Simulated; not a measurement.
## The perfect armchair germanene nanoribbon (N = 4, H edges)

What gap, if any, does the armchair germanene nanoribbon (N = 4, H edges) have, and how does it change under strain?

Calculated with an electronic-structure code; DFT PBE, plane waves, PAW; relaxation of a wire's period, in the first sound run; inputs show where later runs differ.

### Step 1. Starting point

The cell holds 12 atoms: 8 Ge and 4 H. Its edges and angles: a = 15.747 Å, b = 7.670 Å, c = 7.080 Å, α = 90.0°, β = 90.0°, γ = 90.0°. Vacuum lies along a and b. The structure's axis is c.

### Step 2. Relaxing the period

Band widths follow the bond lengths, so the wire is relaxed first. The atoms and the third cell vector are free; the box across stays fixed as vacuum. A Fermi-Dirac smearing is set since the result may be a metal. The pressure printed is a third of the stress's trace over the whole box, vacuum included; only the stress along the axis is relaxed.

Contents of input.yaml:

```yaml
crystal:
  lattice:
    - [15.747, 0.0, 0.0]
    - [0.0, 7.67, 0.0]
    - [0.0, 0.0, 7.08]
  atoms:
    - { symbol: Ge, position: [0.305308844, 0.543676662, 0.0] }
    - { symbol: Ge, position: [0.56489098, 0.543676662, 0.0] }
    - { symbol: Ge, position: [0.305308844, 0.456323338, 0.333333333] }
    - { symbol: Ge, position: [0.56489098, 0.456323338, 0.333333333] }
    - { symbol: H, position: [0.777726334, 0.543676662, 0.393361582] }
    - { symbol: H, position: [0.222264558, 0.456323338, 0.439971751] }
    - { symbol: Ge, position: [0.435099912, 0.543676662, 0.5] }
    - { symbol: Ge, position: [0.694682049, 0.543676662, 0.5] }
    - { symbol: Ge, position: [0.435099912, 0.456323338, 0.833333333] }
    - { symbol: Ge, position: [0.694682049, 0.456323338, 0.833333333] }
    - { symbol: H, position: [0.222264558, 0.543676662, 0.893361582] }
    - { symbol: H, position: [0.777726334, 0.456323338, 0.939971751] }
kpoints:
  mp_grid: { grid: [1, 1, 12] }
scf:
  occupations: { method: fermi_dirac, width: 0.05 }
hamiltonian:
  xc: pbe
relax:
  cell: { fix: [a, b, alpha, beta, gamma] }
  max_steps: 45
  f_tol: 0.03
```

Run with:

```console
dft run input.yaml --threads 4 --pin off --max-ram 16384MiB --backend cpu --events-out ev --progress --plain --runs-dir out
```

Numbers of over 12 decimals in the logs are rounded to 6 here.

The program printed:

```text
Engine: dft, aarch64-unknown-linux-gnu
Pseudopotentials: kind: paw
Pseudopotential: Ge, paw, valence charge 14, recommended cutoff 420 eV (normal), Ge.paw
Pseudopotential: H, paw, valence charge 1, recommended cutoff 420 eV (normal), H.paw
Functional definition: PBE
  parameter kappa = 0.804
  parameter beta = 0.066725
  exchange = pbe_x(kappa = kappa, mu = beta*pi^2/3)
  correlation = pbe_c(beta = beta)
Crystal: 12 atoms, lattice volume = 855.119 Å³
Basis set: ecut = 420 eV, 16735 PW (Γ), exchange–correlation on 216×108×96 points (8 copies of the dense FFT grid, shifted against one another)
Bands: 70, of which v1, the nominal top of the filled ones, is band 58 counted from 1 (57 counted from 0)
Symmetry: 4 space group operations
Space group: P2/c (ITA 13), of the structure as read, at distance tolerance 9.5e-5 Å
k-points: 7 of 12
Non-local potential: Ge, projectors of the file, l = 0: 2, l = 1: 2, l = 2: 3, l = 3: 1
Non-local potential: H, projectors of the file, l = 0: 2, l = 1: 1
PAW form: soft (Blöchl's): semilocal exchange-correlation on the pseudo side does not see the compensation charge
PAW one-centre angular grid: Ge, 590 points (default); XC on 64 Gauss nodes
PAW one-centre angular grid: H, 110 points (default); XC on 64 Gauss nodes
Initial density: superposition of atomic densities (neutral atoms: chi_scale 0, normalization atom), corrected by the library's trained network
Initial wavefunctions: pseudopotential atomic-orbital guess
Functional: x = pbe(κ = 0.804, μ = 0.219515), c = pbe(β = 0.066725)
SCF iter   1: F=—  HF=-34417.212353 eV  |F-HF|=—  |Δ(HF+E_count)|=         —  Δρ=1.76e-3  dr2=7.54e-2  ethr=1.77e-3  ⟨swp⟩=7.1  Hψ=1954  notcnv=0  defer=2
preconditioner: auto → Resta (q_TF=auto, 1.956 Å⁻¹)  ε∞=2.0  [insulator: Δε(μ)=0.772 eV  Ē_g=7.542 eV  σ=0.050 eV  W_gap=1.00  n_scr=108 (ndim 8)  ℏωp=7.6 eV  f_vac=0.645  D(μ)=0.01/eV (n_scr^D=0)  ε∞_Penn≈2.0  vacuum switching on, ρ_ref=4.1e-3 e/Å³]
SCF iter   2: F=—  HF=-34417.207641 eV  |F-HF|=—  |Δ(HF+E_count)|=   4.71e-3  Δρ=8.23e-4  dr2=1.19e-2  ethr=6.50e-5  ⟨swp⟩=2.0  Hψ=692  notcnv=0  defer=29
SCF iter   3: F=—  HF=-34417.217715 eV  |F-HF|=—  |Δ(HF+E_count)|=   1.01e-2  Δρ=3.13e-4  dr2=2.27e-3  ethr=1.03e-5  ⟨swp⟩=3.1  Hψ=906  notcnv=0  defer=29
SCF iter   4: F=—  HF=-34417.220066 eV  |F-HF|=—  |Δ(HF+E_count)|=   2.35e-3  Δρ=1.43e-4  dr2=1.09e-3  ethr=1.96e-6  ⟨swp⟩=2.0  Hψ=846  notcnv=0  defer=29
SCF iter   5: F=—  HF=-34417.220130 eV  |F-HF|=—  |Δ(HF+E_count)|=   6.36e-5  Δρ=5.33e-5  dr2=4.50e-5  ethr=9.37e-7  ⟨swp⟩=2.0  Hψ=532  notcnv=0  defer=29
SCF iter   6: F=—  HF=-34417.220351 eV  |F-HF|=—  |Δ(HF+E_count)|=   2.21e-4  Δρ=2.51e-5  dr2=5.69e-6  ethr=3.88e-8  ⟨swp⟩=3.0  Hψ=930  notcnv=0  defer=29
SCF iter   7: F=—  HF=-34417.220359 eV  |F-HF|=—  |Δ(HF+E_count)|=   8.15e-6  Δρ=4.53e-6  dr2=2.02e-7  ethr=4.90e-9  ⟨swp⟩=2.0  Hψ=591  notcnv=0  defer=29
SCF iter   8: F=-34417.220360 eV  HF=-34417.220360 eV  |F-HF|=1.10e-7  |Δ(HF+E_count)|=   4.12e-7  Δρ=1.05e-6  dr2=1.19e-8  ethr=8.62e-11  ⟨swp⟩=4.1  Hψ=1457  notcnv=0
SCF 1 converged in 8 iterations: F = -34417.220360 eV  dr2 = 1.19e-8
  greatest PAW one-centre occupation: 0.998 electrons in one spin orbital (limit 2), on the Ge atom at site 9 (counted from 0), in its partial waves of l = 2
relax step   1: F+E_penalty+E_count = -34417.22035981 eV  Δ(F+E_penalty+E_count) = +0.000e0 eV  max|allowed force component| = 1.280e0 eV/Å  Δτ_max = 0.0000 Å  P = -0.371 GPa  Ω = 855.119 Å³  fix = [a, b, alpha, beta, gamma]  reactions: a -0.374, b +0.238 GPa; alpha -0.188 GPa/rad  (8 SCF iters, dr2 threshold 1.00e-7 eV, accepted)
Crystal: 12 atoms, lattice volume = 845.916 Å³
Basis set: ecut = 420 eV, 16563 PW (Γ), exchange–correlation on 216×108×96 points (8 copies of the dense FFT grid, shifted against one another)
Initial density: handed on by an earlier stage of this run
Initial wavefunctions: those handed on with the density
iter 1 solved again at ethr=3.19e-4 eV; its pass at ethr=3.10e-3 eV (dr2=3.70e-1 eV) is discarded
SCF iter   1: F=—  HF=-34417.711797 eV  |F-HF|=—  |Δ(HF+E_count)|=         —  Δρ=8.36e-3  dr2=3.76e-1  ethr=3.19e-4  ⟨swp⟩=2.3  Hψ=2389  notcnv=0
preconditioner: auto → Resta (q_TF=auto, 1.959 Å⁻¹)  ε∞=2.0  [insulator: Δε(μ)=0.783 eV  Ē_g=7.716 eV  σ=0.050 eV  W_gap=1.00  n_scr=100 (ndim 8)  ℏωp=7.7 eV  f_vac=0.650  D(μ)=0.00/eV (n_scr^D=0)  ε∞_Penn≈2.0  vacuum switching on, ρ_ref=4.3e-3 e/Å³]
SCF iter   2: F=—  HF=-34417.662585 eV  |F-HF|=—  |Δ(HF+E_count)|=   4.92e-2  Δρ=4.11e-3  dr2=8.50e-2  ethr=3.19e-4  ⟨swp⟩=3.1  Hψ=677  notcnv=0
SCF iter   3: F=—  HF=-34417.654952 eV  |F-HF|=—  |Δ(HF+E_count)|=   7.63e-3  Δρ=6.28e-4  dr2=3.55e-3  ethr=7.33e-5  ⟨swp⟩=2.7  Hψ=682  notcnv=0
SCF iter   4: F=—  HF=-34417.654702 eV  |F-HF|=—  |Δ(HF+E_count)|=   2.50e-4  Δρ=1.46e-4  dr2=2.04e-4  ethr=3.06e-6  ⟨swp⟩=2.0  Hψ=896  notcnv=0
SCF iter   5: F=—  HF=-34417.654955 eV  |F-HF|=—  |Δ(HF+E_count)|=   2.53e-4  Δρ=4.83e-5  dr2=3.55e-5  ethr=1.76e-7  ⟨swp⟩=2.0  Hψ=896  notcnv=0
SCF iter   6: F=—  HF=-34417.654998 eV  |F-HF|=—  |Δ(HF+E_count)|=   4.35e-5  Δρ=1.98e-5  dr2=1.24e-5  ethr=3.06e-8  ⟨swp⟩=2.0  Hψ=591  notcnv=0
SCF iter   7: F=—  HF=-34417.654998 eV  |F-HF|=—  |Δ(HF+E_count)|=   8.88e-7  Δρ=7.64e-6  dr2=1.37e-6  ethr=1.07e-8  ⟨swp⟩=3.0  Hψ=921  notcnv=0
SCF iter   8: F=-34417.654999 eV  HF=-34417.654999 eV  |F-HF|=6.95e-8  |Δ(HF+E_count)|=   1.07e-6  Δρ=2.38e-6  dr2=9.48e-8  ethr=1.03e-9  ⟨swp⟩=4.0  Hψ=1402  notcnv=0
SCF 2 converged in 8 iterations: F = -34417.654999 eV  dr2 = 9.48e-8
  greatest PAW one-centre occupation: 0.998 electrons in one spin orbital (limit 2), on the Ge atom at site 8 (counted from 0), in its partial waves of l = 2
relax step   2: F+E_penalty+E_count = -34417.65499865 eV  Δ(F+E_penalty+E_count) = -4.346e-1 eV  max|allowed force component| = 2.744e-1 eV/Å  Δτ_max = 0.1939 Å  P = +0.153 GPa  Ω = 845.916 Å³  energy of the carried Pulay correction = +8.747e-4 eV  fix = [a, b, alpha, beta, gamma]  reactions: a +0.182, b +0.154 GPa; alpha +0.070 GPa/rad  (8 SCF iters, dr2 threshold 1.20e-6 eV, accepted)
Crystal: 12 atoms, lattice volume = 846.444 Å³
Basis set: ecut = 420 eV, 16575 PW (Γ), exchange–correlation on 216×108×96 points (8 copies of the dense FFT grid, shifted against one another)
iter 1 solved again at ethr=5.03e-5 eV; its pass at ethr=3.10e-3 eV (dr2=5.83e-2 eV) is discarded
SCF iter   1: F=—  HF=-34417.717716 eV  |F-HF|=—  |Δ(HF+E_count)|=         —  Δρ=3.19e-3  dr2=5.79e-2  ethr=5.03e-5  ⟨swp⟩=2.3  Hψ=2001  notcnv=0
preconditioner: auto → Resta (q_TF=auto, 1.959 Å⁻¹)  ε∞=2.0  [insulator: Δε(μ)=0.827 eV  Ē_g=7.646 eV  σ=0.050 eV  W_gap=1.00  n_scr=100 (ndim 8)  ℏωp=7.7 eV  f_vac=0.649  D(μ)=0.00/eV (n_scr^D=0)  ε∞_Penn≈2.0  vacuum switching on, ρ_ref=4.2e-3 e/Å³]
SCF iter   2: F=—  HF=-34417.707064 eV  |F-HF|=—  |Δ(HF+E_count)|=   1.07e-2  Δρ=1.50e-3  dr2=1.21e-2  ethr=4.99e-5  ⟨swp⟩=2.0  Hψ=582  notcnv=0
SCF iter   3: F=—  HF=-34417.705504 eV  |F-HF|=—  |Δ(HF+E_count)|=   1.56e-3  Δρ=3.39e-4  dr2=4.00e-3  ethr=1.04e-5  ⟨swp⟩=2.0  Hψ=613  notcnv=0
SCF iter   4: F=—  HF=-34417.704996 eV  |F-HF|=—  |Δ(HF+E_count)|=   5.08e-4  Δρ=8.03e-5  dr2=1.22e-4  ethr=3.45e-6  ⟨swp⟩=2.0  Hψ=555  notcnv=0
SCF iter   5: F=—  HF=-34417.705039 eV  |F-HF|=—  |Δ(HF+E_count)|=   4.28e-5  Δρ=2.76e-5  dr2=8.43e-6  ethr=1.05e-7  ⟨swp⟩=2.9  Hψ=922  notcnv=0
SCF iter   6: F=-34417.705046 eV  HF=-34417.705044 eV  |F-HF|=1.36e-6  |Δ(HF+E_count)|=   5.65e-6  Δρ=8.84e-6  dr2=8.02e-7  ethr=1.03e-9  ⟨swp⟩=4.3  Hψ=1726  notcnv=0
SCF 3 converged in 6 iterations: F = -34417.705046 eV  dr2 = 8.02e-7
  greatest PAW one-centre occupation: 0.998 electrons in one spin orbital (limit 2), on the Ge atom at site 7 (counted from 0), in its partial waves of l = 2
relax step   3: F+E_penalty+E_count = -34417.70504574 eV  Δ(F+E_penalty+E_count) = -5.005e-2 eV  max|allowed force component| = 1.238e-1 eV/Å  Δτ_max = 0.0935 Å  P = +0.047 GPa  Ω = 846.444 Å³  energy of the carried Pulay correction = +8.242e-4 eV  fix = [a, b, alpha, beta, gamma]  reactions: a -0.091, b +0.198 GPa; alpha +0.016 GPa/rad  (6 SCF iters, dr2 threshold 1.20e-6 eV, accepted)
[...]
relax step   4: F+E_penalty+E_count = -34417.72233798 eV  Δ(F+E_penalty+E_count) = -1.729e-2 eV  max|allowed force component| = 1.065e-1 eV/Å  Δτ_max = 0.1528 Å  P = -0.005 GPa  Ω = 848.599 Å³  energy of the carried Pulay correction = +6.187e-4 eV  fix = [a, b, alpha, beta, gamma]  reactions: a -0.068, b +0.213 GPa; alpha +0.020 GPa/rad  (7 SCF iters, dr2 threshold 9.58e-7 eV, accepted)
[...]
relax step   5: F+E_penalty+E_count = -34417.72755304 eV  Δ(F+E_penalty+E_count) = -5.215e-3 eV  max|allowed force component| = 3.335e-2 eV/Å  Δτ_max = 0.0285 Å  P = +0.063 GPa  Ω = 846.807 Å³  energy of the carried Pulay correction = +7.897e-4 eV  fix = [a, b, alpha, beta, gamma]  reactions: a +0.003, b +0.220 GPa; alpha -0.018 GPa/rad  (5 SCF iters, dr2 threshold 7.09e-7 eV, accepted)
[...]
relax step   6: F+E_penalty+E_count = -34417.72843415 eV  Δ(F+E_penalty+E_count) = -8.811e-4 eV  max|allowed force component| = 1.730e-2 eV/Å  Δτ_max = 0.0092 Å  P = +0.064 GPa  Ω = 846.281 Å³  energy of the carried Pulay correction = +8.399e-4 eV  fix = [a, b, alpha, beta, gamma]  reactions: a -0.007, b +0.227 GPa; alpha -0.012 GPa/rad  (6 SCF iters, dr2 threshold 6.95e-8 eV, accepted)
Initial wavefunctions: pseudopotential atomic-orbital guess (no wavefunctions were taken with the density)
iter 1 solved again at ethr=2.84e-7 eV; its pass at ethr=3.10e-3 eV (dr2=3.30e-4 eV) is discarded
SCF iter   1: F=—  HF=-34417.727660 eV  |F-HF|=—  |Δ(HF+E_count)|=         —  Δρ=9.89e-6  dr2=1.24e-7  ethr=2.84e-7  ⟨swp⟩=3.3  Hψ=3145  notcnv=0
eigensolver tolerance schedule: the retry pair's looser diagonalisation over-reported the residual by 2648.37 of it (diagonalisation noise at 0.32 of the residual, at the tolerance the schedule requests for it); recorded, not acted on — ethr = c·dr2/N_el stays at c = 1.0e-1
SCF iter   2: F=—  HF=-34417.727663 eV  |F-HF|=—  |Δ(HF+E_count)|=   2.53e-6  Δρ=5.03e-6  dr2=3.05e-8  ethr=1.07e-10  ⟨swp⟩=3.3  Hψ=1207  notcnv=0
SCF iter   3: F=—  HF=-34417.727663 eV  |F-HF|=—  |Δ(HF+E_count)|=   2.02e-7  Δρ=1.60e-6  dr2=3.06e-8  ethr=2.63e-11  ⟨swp⟩=2.0  Hψ=898  notcnv=0
SCF iter   4: F=—  HF=-34417.727663 eV  |F-HF|=—  |Δ(HF+E_count)|=   1.20e-8  Δρ=5.57e-7  dr2=1.75e-9  ethr=2.63e-11  ⟨swp⟩=2.0  Hψ=896  notcnv=0
SCF iter   5: F=—  HF=-34417.727663 eV  |F-HF|=—  |Δ(HF+E_count)|=  4.58e-10  Δρ=2.21e-7  dr2=8.78e-10  ethr=1.51e-12  ⟨swp⟩=2.0  Hψ=896  notcnv=0
SCF iter   6: F=-34417.727663 eV  HF=-34417.727663 eV  |F-HF|=7.28e-12  |Δ(HF+E_count)|=  2.91e-11  Δρ=7.23e-8  dr2=2.76e-11  ethr=1.00e-12  ⟨swp⟩=3.1  Hψ=1877  notcnv=0
SCF 7 converged in 6 iterations: F = -34417.727663 eV  dr2 = 2.76e-11
relax step   7: F+E_penalty+E_count = -34417.72766294 eV  Δ(F+E_penalty+E_count) = +7.712e-4 eV  max|allowed force component| = 1.733e-2 eV/Å  Δτ_max = 0.0000 Å  P = +0.063 GPa  Ω = 846.281 Å³  fix = [a, b, alpha, beta, gamma]  reactions: a -0.008, b +0.227 GPa; alpha -0.012 GPa/rad  stress off target by 3.05e-2 GPa on what of the cell is left free  SCF on the basis re-selected at this cell (its energy is not comparable with the rows above)  (6 SCF iters)
basis re-selected at this cell: Δ(F+E_penalty+E_count) = +7.712e-4 eV, ΔP = -0.001 GPa vs the last step (what re-selecting the basis moved, of the pressure what is left beyond the Pulay correction that the steps carried, after the strain that the cell walked since its last selection, with what the two solves' SCF thresholds leave and, on support functions, any second-order correction that the steps lacked; it is no m [...]
SCF converged after 6 iterations
Free energy (F): -34417.727663 eV
Harris-Foulkes:  -34417.727663 eV  (|F-HF|=7.28e-12)
Internal energy: -34417.727588 eV  (E = F + TS)
E sigma→0 (E₀):  -34417.727625 eV
Entropy (-TS):   -0.000075 eV (-0.006 meV/atom)
Fermi energy:    -1.625271 eV
--- Per-component energies (eV) ---
  E_band       = -2314.716828
  E_kinetic    = 932.853334
  E_local      = -45935.315494  (includes V_loc(G=0)·N_el)
  E_nonlocal   = 3347.223801
  E_hartree    = 21191.781165
  E_xc         = -631.927257
  E_vxc        = -550.829904  (∫ρ·V_xc dr)
  E_paw        = -16153.311652  (= ΣΔE_a)
  E_vpaw       = -2492.208860  (= ΣTr[D̂ρ^β])
  E_aug_tail   = -0.002394  (compensation charges beyond the density's cutoff)
  E_ewald      = 2830.970908
  E_smearing   = -0.000075  (= −TS)
  E_closure    = -0.000000  (closes the sum)
  Σ components = -34417.727663   (vs F -34417.727663, Δ=0.00e0)
--- Forces (eV/Å), atoms counted from 1 ---
  atom   1  Ge     0.00756315    -0.01524647     0.01733026
  atom   2  Ge    -0.00139579     0.00609139     0.00227616
  atom   3  Ge     0.00756315     0.01524647    -0.01733026
  atom   4  Ge    -0.00139579    -0.00609139    -0.00227616
  atom   5  H      0.00349688    -0.00387877    -0.00457689
  atom   6  H     -0.00349688     0.00387877     0.00457689
  atom   7  Ge     0.00139579     0.00609139     0.00227616
  atom   8  Ge    -0.00756315    -0.01524647     0.01733026
  atom   9  Ge     0.00139579    -0.00609139    -0.00227616
  atom  10  Ge    -0.00756315     0.01524647    -0.01733026
  atom  11  H     -0.00349688    -0.00387877    -0.00457689
  atom  12  H      0.00349688     0.00387877     0.00457689
  max |Σ_I F_I| component: 1.73e-18 eV/Å
--- Stress (GPa, compression-positive) ---
       -0.008286      -0.000000       0.000000
       -0.000000       0.226986       0.011772
        0.000000       0.011772      -0.030537
  P = ⅓ Tr σ = 0.0627 GPa (0.627 kbar)
--- Relaxed structure (6 steps of the walk, 6 accepted, 1 SCFs on fresh bases) ---
  F+E_penalty+E_count = -34417.72766294 eV   max|allowed force component| = 1.733e-2 eV/Å   (the final SCF, on the basis selected at the relaxed cell)
  cell:  # Å, volume = 846.2806 Å³
    - [15.747, 0.0, 0.0]
    - [0.0, 7.67, 0]
    - [0.0, 0, 7.006824]
  atoms:
    - { symbol: Ge, position: [0.311645, 0.549271, 0.00705351] }
    - { symbol: Ge, position: [0.563908, 0.542845, -0.000669812] }
    - { symbol: Ge, position: [0.311645, 0.450729, 0.326280] }
    - { symbol: Ge, position: [0.563908, 0.457155, 0.334003] }
    - { symbol: H, position: [0.771648, 0.500530, 0.398185] }
    - { symbol: H, position: [0.228352, 0.499470, 0.435148] }
    - { symbol: Ge, position: [0.436092, 0.542845, 0.499330] }
    - { symbol: Ge, position: [0.688355, 0.549271, 0.507054] }
    - { symbol: Ge, position: [0.436092, 0.457155, 0.834003] }
    - { symbol: Ge, position: [0.688355, 0.450729, 0.826280] }
    - { symbol: H, position: [0.228352, 0.500530, 0.898185] }
    - { symbol: H, position: [0.771648, 0.499470, 0.935148] }
```

It took 40 s on 4 threads of Arm Neoverse V2, shared host; peak memory 1.7 GiB; 2.5 min of CPU time.

The steps of the relaxation:

| step | energy less that of the first step (eV) | largest force component (eV/Å) | pressure (GPa) | volume (Å³) |
| --- | --- | --- | --- | --- |
| 1 | 0.0000 | 1.2798 | -0.37 | 855.12 |
| 2 | -0.4346 | 0.2744 | 0.15 | 845.92 |
| 3 | -0.4847 | 0.1238 | 0.05 | 846.44 |
| 4 | -0.5020 | 0.1065 | 0.00 | 848.60 |
| 5 | -0.5072 | 0.0334 | 0.06 | 846.81 |
| 6 | -0.5081 | 0.0173 | 0.06 | 846.28 |
| 7* | -0.5073 | 0.0173 | 0.06 | 846.28 |

Relaxation steps marked * repeat the geometry before them on a plane-wave basis chosen anew for their cell, so energy and pressure can jump there.

Forces are held to the 4 operations that the run works with; a distortion that breaks them can't arise in this run.

| cell as run | before | after | change |
| --- | --- | --- | --- |
| c (Å) | 7.080 | 7.007 | -1.0 % |

The atoms that moved most (Å, along periodic axes as changes of fractional coordinates times the final cell, across vacuum about the mean position):

| atom | dx | dy | dz | length |
| --- | --- | --- | --- | --- |
| H6 | 0.096 | 0.331 | -0.034 | 0.346 |
| H11 | 0.096 | -0.331 | 0.034 | 0.346 |
| H12 | -0.096 | 0.331 | -0.034 | 0.346 |
| H5 | -0.096 | -0.331 | 0.034 | 0.346 |
| Ge10 | -0.100 | -0.043 | -0.049 | 0.119 |
| Ge8 | -0.100 | 0.043 | 0.049 | 0.119 |
| Ge3 | 0.100 | -0.043 | -0.049 | 0.119 |
| Ge1 | 0.100 | 0.043 | 0.049 | 0.119 |

This step gave:

| Quantity | Value |
| --- | --- |
| cell length along the wire | 7.007 Å |

The cell's length comes to 7.007 Å with spin left out.

(Part 1 of 3 ends here.)

[Logs are printed without paths, hosts, clocks, repeated set-up lines and the standing remarks that a program may print on its own settings, such as how far it seeks lower states.]

[Hosts, paths, dates, database ids (printed as entryN), source tags and the programs' standing remarks are cut or masked in the printed files.]
